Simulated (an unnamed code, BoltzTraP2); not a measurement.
**Strain and the band edges of LaP (invented, zincblende type)**

Aim: how do the band edges of LaP (invented, zincblende type) move and split under small strains? The cell was relaxed beforehand at this level; its volume lies 25.9 % under that of the starting entry.

Main program and level: unnamed code; DFT PBE, scalar-relativistic, plane waves, PAW.

**1. The starting structure**

The structure is cubic, space group F-43m (No. 216). Conventional cell: a = 6.625 Å, b = 6.625 Å, c = 6.625 Å, α = 90.00°, β = 90.00°, γ = 90.00°. Nearest to La lie 4 P at 2.87 Å. P has 4 La at 2.87 Å nearest. Farther neighbours are not listed.

**2. Tight relaxation**

The runs that follow take small differences, which need a base closer to rest than an ordinary relaxation gives.

Contents of input.yaml:

```yaml
crystal:
  lattice:
    - [0.0, 3.312294215, 3.312294215]
    - [3.312294215, 0.0, 3.312294215]
    - [3.312294215, 3.312294215, 0.0]
  atoms:
    - { symbol: La, position: [0.0, 0.0, 0.0] }
    - { symbol: P, position: [0.75, 0.75, 0.75] }
kpoints:
  mp_grid: { grid: [8, 8, 8] }
hamiltonian:
  xc: pbe
scf:
  occupations: { method: fixed }
output:
  forces: true
  stress: true
  eigenvalues: true
  write_density: true
  write_potential: true
  elf: true
  volumetric_format: npy
relax:
  adjacent_minimum: "off"
  f_tol: 0.001
  max_steps: 60
  cell: { stress_tol: 0.01 }
```

Launch:

```sh
> dft run input.yaml --threads 2 --pin off --max-ram 5120MiB --backend cpu --events-out ev --progress --plain --runs-dir out
```

Numbers of over 12 decimals in the logs are rounded to 6 here.

Output:

```text
Engine: dft, aarch64-unknown-linux-gnu
Pseudopotentials: kind: paw
Pseudopotential: La, paw, valence charge 11, recommended cutoff 420 eV (normal), La.paw
Pseudopotential: P, paw, valence charge 5, recommended cutoff 420 eV (normal), P.paw
Functional definition: PBE
  parameter kappa = 0.804
  parameter beta = 0.066725
  exchange = pbe_x(kappa = kappa, mu = beta*pi^2/3)
[...]
--- Relaxed structure (1 steps of the walk, 1 accepted, 1 SCFs on fresh bases) ---
  F+E_penalty+E_count = -7008.03978556 eV   max|allowed force component| = 3.123e-17 eV/Å   (the final SCF, on the basis selected at the relaxed cell)
  cell:  # Å, volume = 72.6803 Å³
    - [0.0, 3.312294215, 3.312294215]
    - [3.312294215, 0.0, 3.312294215]
    - [3.312294215, 3.312294215, 0.0]
  atoms:
    - { symbol: La, position: [0.0, 0.0, 0.0] }
    - { symbol: P, position: [0.75, 0.75, 0.75] }
[key lines of the parts left out:]
SCF converged after 6 iterations
Free energy (F): -7008.039786 eV
Fermi energy:    5.651631 eV
P = ⅓ Tr σ = 0.0028 GPa (0.028 kbar)
```

Run time: 4.1 s. Hardware: 2 threads of Arm Neoverse V2, shared host; peak memory 0.37 GiB; 7.9 s of CPU time.

Little changed from the start: no atom moved by 0.005 Å and no cell edge by 0.1 %.

This step gave:

```yaml
free_energy: -7008.0398 eV
pressure: 0.002802 GPa
energy_per_atom: -3504.0199 eV
volume_per_atom: 36.34 Å³
vbm_k: 0.25, -0.5, -0.25
cbm_k: 0.25, -0.5, -0.25
gap_on_the_ground_state_mesh: 1.525 eV
direct_gap_on_the_ground_state_mesh: 1.525 eV
```

**3. Curvature at the band edges**

Central differences along 13 directions give the curvature at each extremum. Two step lengths are used, which the caption names.

input.yaml, the sections that differ from step 2:

```yaml
scf:
  occupations: { method: gaussian, width: 0.01 }
  n_extra_bands: 8
output:
  eigenvalues: true
  eigenstates:
    kpoints:
      - [0.0, 0.38569364, -0.38569364]
      - [0.0, 0.389910984, -0.381476296]
      - [0.004217344, 0.38569364, -0.381476296]
      - [0.004217344, 0.389910984, -0.38569364]
      - [0.002982113, 0.388675753, -0.379729415]
      - [-0.002982113, 0.388675753, -0.38569364]
      - [0.002982113, 0.391657865, -0.382711528]
      - [-0.002982113, 0.38569364, -0.382711528]
      [... 204 more points cut here ...]
checkpoint:
  read: start.run
  write: ck
  compress: false
  write_wavefunctions: false
  write_every: 100000
# crystal, kpoints, hamiltonian: as in step 2
# relax: removed
```

Output:

```text
Warning: checkpoint.read: basis.xc_grid differs: saved 2, current 1 (points along each axis for each point of the dense box; where the key is left out runs that use forces, runs that use the stress, dielectric runs by a finite field, finite-displacement phonons, runs of phonons.displacement_patterns under a GGA or a meta-GGA, phonons by method: dfpt, dielectric runs by the response, runs on support functions, runs on [...]
[...]
--- Band table (eV; the first three rows and the last of 29) ---
  k-point 0: bands = [... 4 lower, -2.7331, 4.4250, 4.4250, 4.4250, 7.4000, 8.4472, 8.4472, 8.4472, ... 4 higher]
  k-point 1: bands = [... 4 lower, -2.6418, 4.3237, 4.4915, 4.4915, 7.6581, 8.3662, 8.3662, 8.4336, ... 4 higher]
  k-point 2: bands = [... 4 lower, -2.4339, 4.2561, 4.6418, 4.6418, 7.9988, 8.2509, 8.2509, 8.4078, ... 4 higher]
  k-point 28: bands = [... 4 lower, -1.9681, 4.5239, 4.6832, 5.6516, 7.1769, 8.1734, 8.3420, 8.4323, ... 4 higher]
[key lines of the parts left out:]
SCF converged after 2 iterations
Free energy (F): -7008.039782 eV
Fermi energy:    6.414279 eV
```

Wall time 9.7 s (2 threads); peak memory 0.38 GiB; 19 s of CPU time.

Numbers from this step:

| Property | Result |
| --- | --- |
| gap | 1.524 eV |
| least direct gap at the extrema | 1.525 eV |

Principal masses from central differences at 0.008 and 0.03 1/Å; none where several bands meet, where no mass tensor could be fitted or where the gap at the point is too small for a parabola. Band extrema:

| band | point | k1 | k2 | k3 | valleys in the zone | degeneracy | E - E_VBM (eV) | direct gap there (eV) | m1 (m_e) | m2 (m_e) | m3 (m_e) | DOS mass of one valley (m_e) | conductivity mass (m_e) | non-parabolicity (1/eV) |
| --- | --- | --- | --- | --- | --- | --- | --- | --- | --- | --- | --- | --- | --- | --- |
| conduction | (0,0.39,0.61) | 0 | 0.3857 | -0.3857 | 12 | 1 | 1.524 | 1.757 | 0.507 | 0.704 | 5.85 | 1.28 | 0.842 | - |
| conduction | W | 0.25 | -0.5 | -0.25 | 6 | 1 | 1.525 | 1.525 | 1.39 | 1.39 | 3.73 | 1.94 | 1.76 | - |
| conduction | (0.07,0.42,0.65) | 0.0666 | 0.4172 | -0.3507 | 24 | 1 | 1.529 | 1.665 | 0.526 | 0.737 | 38.3 | 2.46 | 0.913 | - |
| valence | (0.24,-0.5,-0.26) | 0.2423 | -0.5 | -0.2577 | 12 | 1 | 0 | 1.526 | 0.783 | 0.792 | 55.5 | 3.25 | 1.17 | - |

The refined gap is 1.524 eV, within a few meV of the value on the ground-state mesh. Spin–orbit coupling is left out, and with these heavy atoms it can move the edges and change the masses.

**4. Strained cell: uniform, +0.5 %**

Uniform scaling of the cell gives the volume potentials and the stiffness against it.

The cell differs from the one that the last finished run ended in (a 4.684 → 4.708 Å, b 4.684 → 4.708 Å, c 4.684 → 4.708 Å).

Contents of input.yaml:

```yaml
crystal:
  lattice:
    - [0.0, 3.3288556861, 3.3288556861]
    - [3.3288556861, 0.0, 3.3288556861]
    - [3.3288556861, 3.3288556861, 0.0]
  atoms:
    - { symbol: La, position: [0.0, 0.0, 0.0] }
    - { symbol: P, position: [0.75, 0.75, 0.75] }
kpoints:
  mp_grid: { grid: [6, 6, 6] }
hamiltonian:
  xc: pbe
scf:
  occupations: { method: gaussian, width: 0.01 }
  n_extra_bands: 6
output:
  forces: true
  stress: true
  eigenvalues: true
  eigenstates:
    kpoints:
      - [0.0, -0.38569364, 0.38569364]
      - [-0.38569364, 0.0, 0.38569364]
      - [-0.38569364, 0.38569364, 0.0]
      - [-0.38569364, 0.22861272, -0.38569364]
      - [-0.38569364, -0.38569364, 0.22861272]
      - [0.22861272, -0.38569364, -0.38569364]
      - [-0.249999092, 0.5, 0.250000908]
      - [0.5, -0.249999092, 0.250000908]
      [... 13 more points cut here ...]
  write_potential: true
  volumetric_format: npy
```

Output:

```text
[...]
Crystal: 2 atoms, lattice volume = 73.776 Å³
Basis set: ecut = 420 eV, 1459 PW (Γ), exchange–correlation on 64×64×64 points (8 copies of the dense FFT grid, shifted against one another)
Bands: 14, of which v1, the nominal top of the filled ones, is band 8 counted from 1 (7 counted from 0)
Symmetry: 24 space group operations
[...]
k-points: 16 of 216 (time reversal used)
[...]
k-point 0: bands = [... 4 lower, -2.8428, 4.3174, 4.3174, 4.3174, 7.2456, 8.2623, 8.2623, 8.2623, ... 2 higher]
  k-point 1: bands = [... 4 lower, -2.6951, 4.1707, 4.4268, 4.4268, 7.6329, 8.1524, 8.1524, 8.2414, ... 2 higher]
  k-point 2: bands = [... 4 lower, -2.4252, 4.2217, 4.6211, 4.6211, 7.9108, 8.0830, 8.0830, 8.1990, ... 2 higher]
  k-point 15: bands = [... 4 lower, -2.1100, 4.0469, 4.9689, 5.5078, 7.0674, 8.0154, 8.1641, 8.2556, ... 2 higher]
[key lines of the parts left out:]
SCF converged after 6 iterations
Free energy (F): -7008.037662 eV
Fermi energy:    6.287631 eV
P = ⅓ Tr σ = -0.6750 GPa (-6.750 kbar)
```

The job ended after 2.2 s (2 threads; peak memory 0.33 GiB).

From the run's Fermi level; bands 1 to 8 are filled; the first 20 of 21 points. Levels at the listed points:

| k1 | k2 | k3 | band 6 (eV) | band 7 (eV) | band 8 (eV) | band 9 (eV) | band 10 (eV) | band 11 (eV) |
| --- | --- | --- | --- | --- | --- | --- | --- | --- |
| 0 | -0.3857 | 0.3857 | -2.289 | -1.084 | -1.004 | 0.7584 | 1.81 | 1.844 |
| -0.3857 | 0 | 0.3857 | -2.289 | -1.084 | -1.004 | 0.7584 | 1.81 | 1.844 |
| -0.3857 | 0.3857 | 0 | -2.289 | -1.084 | -1.004 | 0.7584 | 1.81 | 1.844 |
| -0.3857 | 0.2286 | -0.3857 | -2.289 | -1.084 | -1.004 | 0.7584 | 1.81 | 1.844 |
| -0.3857 | -0.3857 | 0.2286 | -2.289 | -1.084 | -1.004 | 0.7584 | 1.81 | 1.844 |
| 0.2286 | -0.3857 | -0.3857 | -2.289 | -1.084 | -1.004 | 0.7584 | 1.81 | 1.844 |
| -0.25 | 0.5 | 0.25 | -1.879 | -1.729 | -0.7777 | 0.7566 | 1.723 | 1.874 |
| 0.5 | -0.25 | 0.25 | -1.879 | -1.729 | -0.7777 | 0.7566 | 1.723 | 1.874 |
| -0.25 | 0.25 | 0.5 | -1.879 | -1.729 | -0.7777 | 0.7566 | 1.723 | 1.874 |
| -0.0666 | -0.4172 | 0.3507 | -2.247 | -1.224 | -0.9117 | 0.7624 | 1.787 | 1.857 |
| -0.4172 | -0.0666 | 0.3507 | -2.247 | -1.224 | -0.9117 | 0.7624 | 1.787 | 1.857 |
| -0.0666 | 0.3507 | -0.4172 | -2.247 | -1.224 | -0.9117 | 0.7624 | 1.787 | 1.857 |
| -0.4172 | 0.3507 | -0.0666 | -2.247 | -1.224 | -0.9117 | 0.7624 | 1.787 | 1.857 |
| 0.3507 | -0.0666 | -0.4172 | -2.247 | -1.224 | -0.9117 | 0.7624 | 1.787 | 1.857 |
| 0.3507 | -0.4172 | -0.0666 | -2.247 | -1.224 | -0.9117 | 0.7624 | 1.787 | 1.857 |
| -0.2423 | 0.5 | 0.2577 | -1.89 | -1.716 | -0.7777 | 0.7568 | 1.723 | 1.874 |
| 0.5 | -0.2423 | 0.2577 | -1.89 | -1.716 | -0.7777 | 0.7568 | 1.723 | 1.874 |
| -0.2423 | 0.2577 | 0.5 | -1.89 | -1.716 | -0.7777 | 0.7568 | 1.723 | 1.874 |
| 0.5 | 0.2577 | -0.2423 | -1.89 | -1.716 | -0.7777 | 0.7568 | 1.723 | 1.874 |
| 0.2577 | -0.2423 | 0.5 | -1.89 | -1.716 | -0.7777 | 0.7568 | 1.723 | 1.874 |

The pressure is -0.68 GPa.

The run ends at a pressure of -0.68 GPa.

**5. Strained cell: uniform, -0.5 %**

The opposite sign, so that central differences cancel the even orders.

The cell differs from the one that the last finished run ended in (a 4.708 → 4.661 Å, b 4.708 → 4.661 Å, c 4.708 → 4.661 Å).

Edit input.yaml of step 4 so:

```diff
@@ -2,5 +2,5 @@
   lattice:
-    - [0.0, 3.3288556861, 3.3288556861]
-    - [3.3288556861, 0.0, 3.3288556861]
-    - [3.3288556861, 3.3288556861, 0.0]
+    - [0.0, 3.2957327439, 3.2957327439]
+    - [3.2957327439, 0.0, 3.2957327439]
+    - [3.2957327439, 3.2957327439, 0.0]
   atoms:
```

Output:

```text
[...]
Crystal: 2 atoms, lattice volume = 71.596 Å³
Basis set: ecut = 420 eV, 1411 PW (Γ), exchange–correlation on 64×64×64 points (8 copies of the dense FFT grid, shifted against one another)
Bands: 14, of which v1, the nominal top of the filled ones, is band 8 counted from 1 (7 counted from 0)
Symmetry: 24 space group operations
[...]
k-points: 16 of 216 (time reversal used)
[...]
k-point 0: bands = [... 4 lower, -2.6218, 4.5342, 4.5342, 4.5342, 7.5562, 8.6345, 8.6345, 8.6345, ... 2 higher]
  k-point 1: bands = [... 4 lower, -2.4609, 4.3915, 4.6491, 4.6491, 7.9581, 8.4836, 8.4836, 8.6112, ... 2 higher]
  k-point 2: bands = [... 4 lower, -2.1701, 4.4656, 4.8523, 4.8523, 8.2488, 8.4162, 8.4162, 8.5652, ... 2 higher]
  k-point 15: bands = [... 4 lower, -1.8291, 4.2668, 5.2339, 5.7947, 7.3368, 8.3465, 8.5271, 8.6270, ... 2 higher]
[key lines of the parts left out:]
SCF converged after 6 iterations
Free energy (F): -7008.037618 eV
Fermi energy:    6.565735 eV
P = ⅓ Tr σ = 0.7147 GPa (7.147 kbar)
```

It took 2.2 s on 2 threads; peak memory 0.32 GiB; 4.1 s of CPU time.

From the run's Fermi level; bands 1 to 8 are filled; the first 20 of 21 points. Levels at the listed points:

| k1 | k2 | k3 | band 6 (eV) | band 7 (eV) | band 8 (eV) | band 9 (eV) | band 10 (eV) | band 11 (eV) |
| --- | --- | --- | --- | --- | --- | --- | --- | --- |
| 0 | -0.3857 | 0.3857 | -2.35 | -1.08 | -1.009 | 0.7421 | 1.883 | 1.919 |
| -0.3857 | 0 | 0.3857 | -2.35 | -1.08 | -1.009 | 0.7421 | 1.883 | 1.919 |
| -0.3857 | 0.3857 | 0 | -2.35 | -1.08 | -1.009 | 0.7421 | 1.883 | 1.919 |
| -0.3857 | 0.2286 | -0.3857 | -2.35 | -1.08 | -1.009 | 0.7421 | 1.883 | 1.919 |
| -0.3857 | -0.3857 | 0.2286 | -2.35 | -1.08 | -1.009 | 0.7421 | 1.883 | 1.919 |
| 0.2286 | -0.3857 | -0.3857 | -2.35 | -1.08 | -1.009 | 0.7421 | 1.883 | 1.919 |
| -0.25 | 0.5 | 0.25 | -1.925 | -1.756 | -0.7701 | 0.746 | 1.772 | 1.959 |
| 0.5 | -0.25 | 0.25 | -1.925 | -1.756 | -0.7701 | 0.746 | 1.772 | 1.959 |
| -0.25 | 0.25 | 0.5 | -1.925 | -1.756 | -0.7701 | 0.746 | 1.772 | 1.959 |
| -0.0666 | -0.4172 | 0.3507 | -2.305 | -1.232 | -0.9078 | 0.7471 | 1.853 | 1.937 |
| -0.4172 | -0.0666 | 0.3507 | -2.305 | -1.232 | -0.9078 | 0.7471 | 1.853 | 1.937 |
| -0.0666 | 0.3507 | -0.4172 | -2.305 | -1.232 | -0.9078 | 0.7471 | 1.853 | 1.937 |
| -0.4172 | 0.3507 | -0.0666 | -2.305 | -1.232 | -0.9078 | 0.7471 | 1.853 | 1.937 |
| 0.3507 | -0.0666 | -0.4172 | -2.305 | -1.232 | -0.9078 | 0.7471 | 1.853 | 1.937 |
| 0.3507 | -0.4172 | -0.0666 | -2.305 | -1.232 | -0.9078 | 0.7471 | 1.853 | 1.937 |
| -0.2423 | 0.5 | 0.2577 | -1.937 | -1.744 | -0.7701 | 0.7463 | 1.772 | 1.959 |
| 0.5 | -0.2423 | 0.2577 | -1.937 | -1.744 | -0.7701 | 0.7463 | 1.772 | 1.959 |
| -0.2423 | 0.2577 | 0.5 | -1.937 | -1.744 | -0.7701 | 0.7463 | 1.772 | 1.959 |
| 0.5 | 0.2577 | -0.2423 | -1.937 | -1.744 | -0.7701 | 0.7463 | 1.772 | 1.959 |
| 0.2577 | -0.2423 | 0.5 | -1.937 | -1.744 | -0.7701 | 0.7463 | 1.772 | 1.959 |

The pressure is 0.71 GPa.

The run ends at a pressure of 0.71 GPa.

**6. Strained cell: along z, +0.5 %**

A stretch along z lowers the symmetry: it can split degenerate edges and shift valleys on the z axis against those on x and y.

The cell differs from the one that the last finished run ended in (a 4.661 → 4.696 Å, b 4.661 → 4.696 Å, c 4.661 → 4.684 Å).

Edit input.yaml of step 5 so:

```diff
@@ -2,5 +2,5 @@
   lattice:
-    - [0.0, 3.2957327439, 3.2957327439]
-    - [3.2957327439, 0.0, 3.2957327439]
-    - [3.2957327439, 3.2957327439, 0.0]
+    - [0.0, 3.312294215, 3.3288556861]
+    - [3.312294215, 0.0, 3.3288556861]
+    - [3.312294215, 3.312294215, 0.0]
   atoms:
```

Output:

```text
[...]
Crystal: 2 atoms, lattice volume = 73.044 Å³
Basis set: ecut = 420 eV, 1435 PW (Γ), exchange–correlation on 64×64×64 points (8 copies of the dense FFT grid, shifted against one another)
Bands: 14, of which v1, the nominal top of the filled ones, is band 8 counted from 1 (7 counted from 0)
Symmetry: 8 space group operations
[...]
k-points: 30 of 216 (time reversal used)
[...]
k-point 0: bands = [... 4 lower, -2.7701, 4.3847, 4.3910, 4.3910, 7.3482, 8.3826, 8.3866, 8.3866, ... 2 higher]
  k-point 1: bands = [... 4 lower, -2.6182, 4.2434, 4.4973, 4.5030, 7.7404, 8.2557, 8.2693, 8.3637, ... 2 higher]
  k-point 2: bands = [... 4 lower, -2.3415, 4.3017, 4.6921, 4.7026, 8.0225, 8.1899, 8.1973, 8.3200, ... 2 higher]
  k-point 29: bands = [... 4 lower, -2.0224, 3.7217, 5.6005, 5.6005, 7.2209, 8.1364, 8.3083, 8.4014, ... 2 higher]
[key lines of the parts left out:]
SCF converged after 6 iterations
Free energy (F): -7008.039719 eV
Fermi energy:    6.377644 eV
P = ⅓ Tr σ = -0.2306 GPa (-2.306 kbar)
```

The job ended after 3.1 s (2 threads; peak memory 0.35 GiB).

From the run's Fermi level; bands 1 to 8 are filled; the first 20 of 21 points. Levels at the listed points:

| k1 | k2 | k3 | band 6 (eV) | band 7 (eV) | band 8 (eV) | band 9 (eV) | band 10 (eV) | band 11 (eV) |
| --- | --- | --- | --- | --- | --- | --- | --- | --- |
| 0 | -0.3857 | 0.3857 | -2.307 | -1.083 | -1.006 | 0.7573 | 1.837 | 1.87 |
| -0.3857 | 0 | 0.3857 | -2.307 | -1.083 | -1.006 | 0.7573 | 1.837 | 1.87 |
| -0.3857 | 0.3857 | 0 | -2.31 | -1.08 | -0.9996 | 0.75 | 1.832 | 1.873 |
| -0.3857 | 0.2286 | -0.3857 | -2.307 | -1.083 | -1.006 | 0.7573 | 1.837 | 1.87 |
| -0.3857 | -0.3857 | 0.2286 | -2.31 | -1.08 | -0.9996 | 0.75 | 1.832 | 1.873 |
| 0.2286 | -0.3857 | -0.3857 | -2.307 | -1.083 | -1.006 | 0.7573 | 1.837 | 1.87 |
| -0.25 | 0.5 | 0.25 | -1.893 | -1.734 | -0.7689 | 0.7508 | 1.737 | 1.904 |
| 0.5 | -0.25 | 0.25 | -1.893 | -1.734 | -0.7689 | 0.7508 | 1.737 | 1.904 |
| -0.25 | 0.25 | 0.5 | -1.89 | -1.742 | -0.7834 | 0.7628 | 1.749 | 1.904 |
| -0.0666 | -0.4172 | 0.3507 | -2.263 | -1.227 | -0.9073 | 0.76 | 1.811 | 1.884 |
| -0.4172 | -0.0666 | 0.3507 | -2.263 | -1.227 | -0.9073 | 0.76 | 1.811 | 1.884 |
| -0.0666 | 0.3507 | -0.4172 | -2.264 | -1.226 | -0.9148 | 0.7633 | 1.813 | 1.886 |
| -0.4172 | 0.3507 | -0.0666 | -2.266 | -1.223 | -0.9051 | 0.7543 | 1.807 | 1.887 |
| 0.3507 | -0.0666 | -0.4172 | -2.264 | -1.226 | -0.9148 | 0.7633 | 1.813 | 1.886 |
| 0.3507 | -0.4172 | -0.0666 | -2.266 | -1.223 | -0.9051 | 0.7543 | 1.807 | 1.887 |
| -0.2423 | 0.5 | 0.2577 | -1.904 | -1.722 | -0.7689 | 0.7514 | 1.738 | 1.904 |
| 0.5 | -0.2423 | 0.2577 | -1.904 | -1.722 | -0.7689 | 0.7514 | 1.738 | 1.904 |
| -0.2423 | 0.2577 | 0.5 | -1.903 | -1.729 | -0.7834 | 0.763 | 1.75 | 1.904 |
| 0.5 | 0.2577 | -0.2423 | -1.906 | -1.721 | -0.7689 | 0.7506 | 1.737 | 1.904 |
| 0.2577 | -0.2423 | 0.5 | -1.903 | -1.729 | -0.7834 | 0.763 | 1.75 | 1.904 |

At this level the gap is 1.54 eV on the k-mesh of the self-consistent run, which can miss the band edges.

[end of part 1 of 2]

[Launcher and loader lines and one remark on files are left out of these logs.]

[Logs are printed without paths, hosts, clocks, repeated set-up lines and the standing remarks that a program may print on its own settings, such as how far it seeks lower states.]

[Hosts, paths, dates, database ids (printed as entryN), source tags and the programs' standing remarks are cut or masked in the printed files.]
